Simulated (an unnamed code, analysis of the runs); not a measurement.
# Scatterers in a linear Sb chain, part 4 of 4

Which defect blocks the current most, and in which spin?

unnamed code; DFT RPBE, plane waves, PAW; relaxation of a chain's period (the session's first sound run).

So far, transmission at the energy nearest the Fermi level, one spin: step 5 (transmission, defect H placed at the side, top site) 1.61.

## 7. Relaxation of the scattering region, defect C set into the chain

This step: DFT RPBE, plane waves, PAW; relaxation of a junction in a chain, ends held (unnamed code).

System of this step: linear Sb chain, C set into the chain. The cell holds 13 atoms: 12 Sb and 1 C. Cell: a = 7.500 Å, b = 7.500 Å, c = 34.572 Å, α = 90.0°, β = 90.0°, γ = 90.0°. Regions: held atoms, 7 atoms (7 Sb); free atoms, 6 atoms (5 Sb and 1 C). Vacuum lies along a and b. The structure's axis is c.

6 atoms at the defect are free to relax, while 7 stay where the perfect chain has them, so that the ends still repeat as a lead.

Input file input.yaml:

```yaml
crystal:
  lattice:
    - [7.5, 0.0, 0.0]
    - [0.0, 7.5, 0.0]
    - [0.0, 0.0, 34.571673587]
  atoms:
    - { symbol: Sb, position: [0.5, 0.5, 0.0] }
    - { symbol: Sb, position: [0.5, 0.5, 0.079718621] }
    - { symbol: Sb, position: [0.5, 0.5, 0.159437241] }
    - { symbol: Sb, position: [0.5, 0.5, 0.239155862] }
    - { symbol: Sb, position: [0.5, 0.5, 0.318874483] }
    - { symbol: Sb, position: [0.5, 0.5, 0.398593103] }
    - { symbol: Sb, position: [0.5, 0.5, 0.478311724] }
    - { symbol: Sb, position: [0.5, 0.5, 0.601406897] }
    - { symbol: Sb, position: [0.5, 0.5, 0.681125517] }
    - { symbol: Sb, position: [0.5, 0.5, 0.760844138] }
    - { symbol: Sb, position: [0.5, 0.5, 0.840562759] }
    - { symbol: Sb, position: [0.5, 0.5, 0.920281379] }
    - { symbol: C, position: [0.5, 0.5, 0.537391884] }
kpoints:
  mp_grid: { grid: [1, 1, 2] }
scf:
  occupations: { method: fermi_dirac, width: 0.05 }
hamiltonian:
  xc: rpbe
relax:
  constraints: [{ sites: [0, 1, 2, 3, 9, 10, 11] }]
  f_tol: 0.03
  max_steps: 40
```

Launch:

```console
> dft run input.yaml --threads 4 --pin off --max-ram 8192MiB --backend cpu --events-out ev --progress --plain --runs-dir out
```

Numbers of over 12 decimals in the logs are rounded to 6 here.

Log:

```text
[...]
Crystal: 13 atoms, lattice volume = 1944.657 Å³
Basis set: ecut = 420 eV, 38051 PW (Γ), exchange–correlation on 108×108×480 points (8 copies of the dense FFT grid, shifted against one another)
Bands: 111, of which v1, the nominal top of the filled ones, is band 92 counted from 1 (91 counted from 0)
Symmetry: 8 space group operations
[...]
k-points: 2
[...]
SCF iter   1: F=—  HF=-78154.874829 eV  |F-HF|=—  |Δ(HF+E_count)|=         —  Δρ=2.52e-3  dr2=3.00e-1  ethr=1.77e-3  ⟨swp⟩=6.5  Hψ=831  notcnv=0  defer=6
[...]
SCF iter   6: F=-78154.823276 eV  HF=-78154.823275 eV  |F-HF|=1.45e-6  |Δ(HF+E_count)|=   1.75e-6  Δρ=1.02e-5  dr2=3.80e-6  ethr=1.22e-8  ⟨swp⟩=5.0  Hψ=706  notcnv=0
SCF 1 converged in 6 iterations: F = -78154.823276 eV  dr2 = 3.80e-6
[...]
relax step   1: F+E_penalty+E_count = -78154.82327641 eV  Δ(F+E_penalty+E_count) = +0.000e0 eV  max|allowed force component| = 1.998e0 eV/Å  Δτ_max = 0.0000 Å  (6 SCF iters, dr2 threshold 2.25e-5 eV, accepted)
[...]
SCF iter   6: F=-78155.177660 eV  HF=-78155.177676 eV  |F-HF|=1.63e-5  |Δ(HF+E_count)|=   2.78e-6  Δρ=1.71e-5  dr2=2.03e-5  ethr=5.43e-8  ⟨swp⟩=2.5  Hψ=722  notcnv=0
SCF 2 converged in 6 iterations: F = -78155.177660 eV  dr2 = 2.03e-5
relax step   2: F+E_penalty+E_count = -78155.17765980 eV  Δ(F+E_penalty+E_count) = -3.544e-1 eV  max|allowed force component| = 3.705e-1 eV/Å  Δτ_max = 0.1642 Å  (6 SCF iters, dr2 threshold 1.00e-4 eV, accepted)
SCF iter   1: F=—  HF=-78155.211402 eV  |F-HF|=—  |Δ(HF+E_count)|=         —  Δρ=8.07e-4  dr2=2.70e-2  ethr=4.44e-4  ⟨swp⟩=3.5  Hψ=385  notcnv=0  defer=11
[...]
SCF iter   6: F=-78155.207405 eV  HF=-78155.207406 eV  |F-HF|=4.94e-7  |Δ(HF+E_count)|=   2.57e-6  Δρ=5.56e-6  dr2=1.15e-6  ethr=4.66e-9  ⟨swp⟩=5.0  Hψ=687  notcnv=0
SCF 3 converged in 6 iterations: F = -78155.207405 eV  dr2 = 1.15e-6
relax step   3: F+E_penalty+E_count = -78155.20740505 eV  Δ(F+E_penalty+E_count) = -2.975e-2 eV  max|allowed force component| = 9.919e-2 eV/Å  Δτ_max = 0.0574 Å  (6 SCF iters, dr2 threshold 8.58e-6 eV, accepted)
[...]
relax step   4: F+E_penalty+E_count = -78155.20813588 eV  Δ(F+E_penalty+E_count) = -7.308e-4 eV  max|allowed force component| = 1.032e-1 eV/Å  Δτ_max = 0.0333 Å  (8 SCF iters, accepted)
SCF iter   1: F=—  HF=-78155.214072 eV  |F-HF|=—  |Δ(HF+E_count)|=         —  Δρ=7.07e-4  dr2=2.84e-2  ethr=2.73e-5  ⟨swp⟩=3.5  Hψ=587  notcnv=0  defer=11
[...]
SCF iter   8: F=-78155.210509 eV  HF=-78155.210509 eV  |F-HF|=2.45e-8  |Δ(HF+E_count)|=   5.60e-8  Δρ=7.87e-7  dr2=3.14e-8  ethr=5.43e-11  ⟨swp⟩=5.0  Hψ=712  notcnv=0
SCF 5 converged in 8 iterations: F = -78155.210509 eV  dr2 = 3.14e-8
relax step   5: F+E_penalty+E_count = -78155.21050883 eV  Δ(F+E_penalty+E_count) = -2.373e-3 eV  max|allowed force component| = 2.281e-2 eV/Å  Δτ_max = 0.0309 Å  (8 SCF iters, accepted)
SCF converged after 8 iterations
Free energy (F): -78155.210509 eV
[...]
Internal energy: -78155.097448 eV  (E = F + TS)
E sigma→0 (E₀):  -78155.153979 eV
Entropy (-TS):   -0.113060 eV (-8.697 meV/atom)
Fermi energy:    -2.028455 eV
[...]
--- Forces (eV/Å), atoms counted from 1 ---
  atom   1  Sb    -0.00000000     0.00000000    -0.15709284
  atom   2  Sb     0.00000000     0.00000000     0.12996789
  atom   3  Sb     0.00000000     0.00000000    -0.06358761
  atom   4  Sb     0.00000000     0.00000000    -0.19639337
  atom   5  Sb    -0.00000000     0.00000000    -0.00254641
  atom   6  Sb    -0.00000000     0.00000000     0.02281251
  atom   7  Sb     0.00000000     0.00000000     0.00477968
  atom   8  Sb    -0.00000000     0.00000000     0.01786966
  atom   9  Sb     0.00000000     0.00000000    -0.00637370
  atom  10  Sb     0.00000000     0.00000000     0.26086765
  atom  11  Sb     0.00000000     0.00000000    -0.22977240
  atom  12  Sb    -0.00000000     0.00000000     0.23896981
  atom  13  C      0.00000000     0.00000000    -0.01949940
  max |Σ_I F_I| component: 1.44e-6 eV/Å
--- Relaxed structure (5 steps of the walk, 5 accepted, 0 SCFs on fresh bases) ---
  F+E_penalty+E_count = -78155.21050883 eV   max|allowed force component| = 2.281e-2 eV/Å
  atoms:
    - { symbol: Sb, position: [0.5, 0.5, 0.0] }
    - { symbol: Sb, position: [0.5, 0.5, 0.079718621] }
    - { symbol: Sb, position: [0.5, 0.5, 0.159437241] }
    - { symbol: Sb, position: [0.5, 0.5, 0.239155862] }
    - { symbol: Sb, position: [0.5, 0.5, 0.319543] }
    - { symbol: Sb, position: [0.5, 0.5, 0.395492] }
    - { symbol: Sb, position: [0.5, 0.5, 0.485218] }
    - { symbol: Sb, position: [0.5, 0.5, 0.599960] }
    - { symbol: Sb, position: [0.5, 0.5, 0.682566] }
    - { symbol: Sb, position: [0.5, 0.5, 0.760844138] }
    - { symbol: Sb, position: [0.5, 0.5, 0.840563] }
    - { symbol: Sb, position: [0.5, 0.5, 0.920281379] }
    - { symbol: C, position: [0.5, 0.5, 0.542024] }
```

The job ended after 19 s (4 threads of AMD EPYC 9B14 (Zen 4), shared host; peak memory 2.5 GiB).

The steps of the relaxation:

```tsv
step	energy less that of the first step (eV)	largest force component (eV/Å)
1	0.0000	1.9981
2	-0.3544	0.3705
3	-0.3841	0.0992
4	-0.3849	0.1032
5	-0.3872	0.0228
```

Forces are held to the 8 operations that the run works with; a distortion that breaks them can't arise in this run.

The atoms that moved most (Å):

```tsv
atom	dx	dy	dz	length
Sb7	0.000	0.000	0.239	0.239
C13	0.000	0.000	0.160	0.160
Sb6	0.000	0.000	-0.107	0.107
Sb8	0.000	0.000	-0.050	0.050
Sb9	0.000	0.000	0.050	0.050
Sb5	0.000	0.000	0.023	0.023
```

This step gave:

```
energy at zero smearing : -78155.1540 eV
```

The largest force component on a free atom ends at 0.023 eV/Å, under the limit of 0.03. C ends nearest to Sb at 1.96 Å and Sb at 2.00 Å.

## 8. Transmission between the leads, defect C set into the chain

This step: DFT RPBE, plane waves, PAW; transmission of a junction in a chain (unnamed code).

The transmission is computed for this geometry in the same way.

Input file input.yaml:

```yaml
crystal:
  lattice:
    - [7.5, 0.0, 0.0]
    - [0.0, 7.5, 0.0]
    - [0.0, 0.0, 34.571673587]
  atoms:
    - { symbol: Sb, position: [0.5, 0.5, 0.0] }
    - { symbol: Sb, position: [0.5, 0.5, 0.079718621] }
    - { symbol: Sb, position: [0.5, 0.5, 0.159437241] }
    - { symbol: Sb, position: [0.5, 0.5, 0.239155862] }
    - { symbol: Sb, position: [0.5, 0.5, 0.319542835] }
    - { symbol: Sb, position: [0.5, 0.5, 0.3954916961] }
    - { symbol: Sb, position: [0.5, 0.5, 0.4852178421] }
    - { symbol: Sb, position: [0.5, 0.5, 0.5999601405] }
    - { symbol: Sb, position: [0.5, 0.5, 0.6825664796] }
    - { symbol: Sb, position: [0.5, 0.5, 0.760844138] }
    - { symbol: Sb, position: [0.5, 0.5, 0.840562759] }
    - { symbol: Sb, position: [0.5, 0.5, 0.920281379] }
    - { symbol: C, position: [0.5, 0.5, 0.542024406] }
kpoints:
  mp_grid: { grid: [1, 1, 4] }
scf:
  occupations: { method: fermi_dirac, width: 0.05 }
hamiltonian:
  xc: rpbe
output:
  transmission:
    e_range: [-2, 2]
    de: 0.035
    kmesh: [1, 1]
    reduced_basis: true
    leads: [[11, 0]]
  dos: { projected: true, e_range: [-4, 3] }
  write_potential: true
  write_density: true
  volumetric_format: npy
```

Log:

```text
[...]
Crystal: 13 atoms, lattice volume = 1944.657 Å³
Basis set: ecut = 420 eV, 38051 PW (Γ)
Bands: 111, of which v1, the nominal top of the filled ones, is band 92 counted from 1 (91 counted from 0)
Symmetry: 8 space group operations
[...]
k-points: 3 of 4 (time reversal used)
[...]
SCF iter   1: F=—  HF=-78155.231930 eV  |F-HF|=—  |Δ(HF+E_count)|=         —  Δρ=2.67e-3  dr2=4.15e-1  ethr=1.77e-3  ⟨swp⟩=6.3  Hψ=1257  notcnv=0  defer=6
[...]
SCF iter   9: F=-78155.170625 eV  HF=-78155.170625 eV  |F-HF|=9.34e-9  |Δ(HF+E_count)|=   9.13e-8  Δρ=9.00e-7  dr2=2.69e-8  ethr=5.43e-11  ⟨swp⟩=13.0  Hψ=1057  notcnv=0
SCF 1 converged in 9 iterations: F = -78155.170625 eV  dr2 = 2.69e-8
[...]
transmission: 44 of 264 steps passed
transmission: 88 of 264 steps passed
[...]
transmission: 264 of 264 steps passed
[...]
SCF converged after 9 iterations
Free energy (F): -78155.170625 eV
[...]
Internal energy: -78155.058094 eV  (E = F + TS)
E sigma→0 (E₀):  -78155.114360 eV
Entropy (-TS):   -0.112531 eV (-8.656 meV/atom)
Fermi energy:    -1.999692 eV
[...]
--- Band table (eV) ---
  k-point 0: bands = [... 88 lower, -2.5628, -2.3642, -2.3642, -1.8358, -1.7340, -1.7340, -1.5865, -1.5865, ... 15 higher]
  k-point 1: bands = [... 88 lower, -2.6392, -2.2631, -2.2631, -2.0509, -1.8801, -1.8801, -1.4373, -1.4373, ... 15 higher]
  k-point 2: bands = [... 88 lower, -2.7027, -2.2816, -2.1265, -2.1265, -2.0328, -2.0328, -1.2959, -1.2959, ... 15 higher]
--- Transmission ---
  basis      : 497 plane waves across, 44 finite elements along
  points     : 1, standing for a mesh of 1 x 1
[...]
filled         : 4.6 meV under the level at which it is neutral
    channels       : 3.000000e0 a spin
[...]
junction   : crystal 0 to crystal 0, 0.68 to 32.50 Å
    transmission   : 2.040060e0 a spin
[...]
conductance    : 2.7969e14 S/m² at 300 K (2.7961e14 on every other energy)
[...]
resistance     : 1.1555e-3 Ω µm² beyond half of each lead's own
```

Wall time 34 s (4 threads); peak memory 2.7 GiB; 2.1 min of CPU time.

Numbers from this step:

```
energy at zero smearing                                      : -78155.1144 eV
transmission at the energy nearest the Fermi level, one spin : 2.040
step of the lead's Hamiltonian                               : 44.8 meV
conductance of the junction                                  : 2.031 G₀
```

The transmission, one spin by energy, zero at the Fermi level:

```tsv
energy (eV)	transmission, one spin
-2.00	0.619
-1.90	0.598
-1.79	0.577
-1.69	0.556
-1.58	0.640
-1.48	0.887
-1.37	0.830
-1.23	0.784
-1.12	0.771
-1.02	0.770
-0.92	0.782
-0.81	0.817
-0.70	0.885
-0.60	0.998
-0.49	1.17
-0.39	1.41
-0.28	1.67
-0.18	1.90
-0.07	2.02
-0.01	2.04
0.07	2.02
0.17	1.93
0.28	1.82
0.38	1.71
0.48	1.63
0.59	1.57
0.69	1.53
0.80	1.52
0.91	1.52
1.01	1.52
1.11	1.52
1.22	1.50
1.36	1.45
1.47	1.39
1.57	1.31
1.68	1.20
1.78	1.03
1.89	0.718
1.99	0.227
```

The open channels of the lead, one spin by energy, zero at the Fermi level:

```tsv
energy (eV)	open channels of the lead, one spin
-2.000	1
-1.895	1
-1.790	1
-1.685	1
-1.615	1
-1.510	3
-1.405	3
-1.300	3
-1.195	3
-1.090	3
-0.985	3
-0.915	3
-0.810	3
-0.705	3
-0.600	3
-0.495	3
-0.390	3
-0.285	3
-0.215	3
-0.110	3
-0.005	3
0.100	3
0.205	3
0.310	3
0.415	3
0.485	3
0.590	3
0.695	3
0.800	3
0.905	3
1.010	3
1.115	3
1.185	3
1.290	3
1.395	3
1.500	3
1.605	3
1.710	3
1.815	3
1.885	3
```

Projected DOS an atom over height of the atomic layer and energy from the Fermi level. Layers: Sb Sb Sb Sb Sb Sb Sb C Sb Sb Sb Sb Sb (hydrogen named only where alone); broadened by a Gaussian of 0.15 eV, since few k-points sample the long cell.

Ten even steps from '0' (0.08 states/eV) to '9' (3.84 states/eV), each cell a mean:
```
1123321002332
3311321003311
2211221002211
0120121012012
1121122012112
3122123031221
2223133032323
1213022032222
3213021013041
2242131014123
4442441015524
5544850004764
4444520001344
0000003740000
0000005950000
0000000100000
0000000000000
0000000000000
0000000000000
0000000000000
0000000000000
0000001101000
```
Columns: height of the atomic layer (Å) from 0 to 31.8 (not evenly spaced); rows upwards: energy from the Fermi level (eV) from -3.98 to 1.47.

The conductance is 2.03 G₀, with 3 channels a spin open in the lead. The lead's Hamiltonian steps by 44.8 meV, which the program calls too much for a lead.

## 9. Conductance and thermopower from T(E)

This step: Landauer integrals over the computed T(E), interpolated linearly between its energies (analysis of the runs above).

This step gave:

* conductance at 300 K, interpolated from T(E): 2.030 G₀
* thermopower at 300 K: 0.1619 μV/K
* Lorenz number over L0: 0.9854

T(E) held rigid; rough near sharp steps of T(E). Conductance at 300 K against shift of the leads' level:

```tsv
shift of the leads' level (eV)	conductance at 300 K (G₀)
-1.65	0.569
-1.55	0.748
-1.45	0.862
-1.40	0.846
-1.30	0.804
-1.20	0.780
-1.10	0.771
-1.05	0.770
-0.95	0.778
-0.85	0.804
-0.75	0.855
-0.65	0.943
-0.60	1.00
-0.50	1.17
-0.40	1.38
-0.30	1.63
-0.20	1.85
-0.15	1.93
-0.05	2.02
0.05	2.02
0.15	1.95
0.20	1.90
0.30	1.80
0.40	1.70
0.50	1.62
0.60	1.57
0.65	1.55
0.75	1.53
0.85	1.52
0.95	1.52
1.05	1.52
1.10	1.52
1.20	1.50
1.30	1.48
1.40	1.43
1.45	1.40
1.55	1.33
1.65	1.23
```

T(E) held rigid; rough near sharp steps of T(E). Thermopower at 300 K against shift of the leads' level:

shift of the leads' level (eV), thermopower at 300 K (μV/K) and a bar from the least value:
```
     -1.6      -21.2 
     -1.4        3.3 ###########################
     -1.2        1.5 #########################
     -1.0       -0.7 #######################
     -0.8       -4.6 ##################
     -0.6       -9.9 #############
     -0.4      -12.5 ##########
     -0.2       -7.3 ###############
      0.0        0.2 ########################
      0.2        3.8 ############################
      0.4        3.8 ############################
      0.6        2.0 ##########################
      0.8        0.4 ########################
      1.0        0.0 ########################
      1.2        0.9 #########################
      1.4        2.8 ###########################
      1.6        5.7 ##############################
```

The two levels move by half the bias each and T(E) is held rigid. Current from the zero-bias T(E) against bias:

```tsv
bias (V)	current from the zero-bias T(E) (μA)
0.000	0
0.100	15.7
0.200	31.2
0.300	46.5
0.400	61.3
0.500	75.5
0.600	89.1
0.700	102
0.800	114
0.900	126
1.000	137
1.100	148
1.200	158
1.300	168
1.400	177
1.500	186
1.600	196
1.700	205
1.800	214
1.900	222
2.000	231
```

The thermopower is 0.162 μV/K. The Lorenz ratio is 0.99, where the Wiedemann-Franz law gives 1. Moving the level by up to 0.1 eV either way gives -3.3 to 2.6 μV/K.

## 10. What came out

```yaml
conductance_of_the_perfect_wire: 3.00 G₀
conductance_h_placed_at_the_side_top_site: 1.61 G₀
thermopower_h_placed_at_the_side_top_site: 3.86 μV/K
conductance_c_set_into_the_chain: 2.03 G₀
thermopower_c_set_into_the_chain: 0.162 μV/K
```

What this shows: The lowest conductance comes with H placed at the side, top site (1.61 G₀) and the highest with C set into the chain (2.03 G₀). With H placed at the side, top site, 54 % of the conductance of that run's own lead (3.00 G₀) is left. With C set into the chain, 68 % of the conductance of that run's own lead (3.00 G₀) is left. Transport is coherent and elastic here: the atoms are frozen, so scattering by vibrations plays no part. With H placed at the side, top site several atoms of the wire itself moved far in the relaxation, so the changed stretch between the held leads may scatter as well as the defect. Adsorbates are named by the site where they were placed; the distances after each relaxation show where they ended. The free region is short: held atoms still bear up to 0.9 eV/Å after a relaxation. Spin-orbit coupling is left out, which matters for the bands of heavy atoms. In 2 runs the program finds the step of the lead's Hamiltonian too large, so longer leads may change the transmission. A cell with an odd number of electrons ran without spin; a level of the scatterer near the Fermi level could split if spin were allowed. The program marked the mesh across the current as unconverged: one point across may be too few, as where atoms come near their images or a face has no vacuum. The lead's cell of one atom keeps the chain straight and evenly spaced; a zigzag or dimerised form may lie lower.

[Logs are printed without paths, hosts, clocks, repeated set-up lines and the standing remarks that a program may print on its own settings, such as how far it seeks lower states.]

[Hosts, paths, dates, database ids (printed as entryN), source tags and the programs' standing remarks are cut or masked in the printed files.]
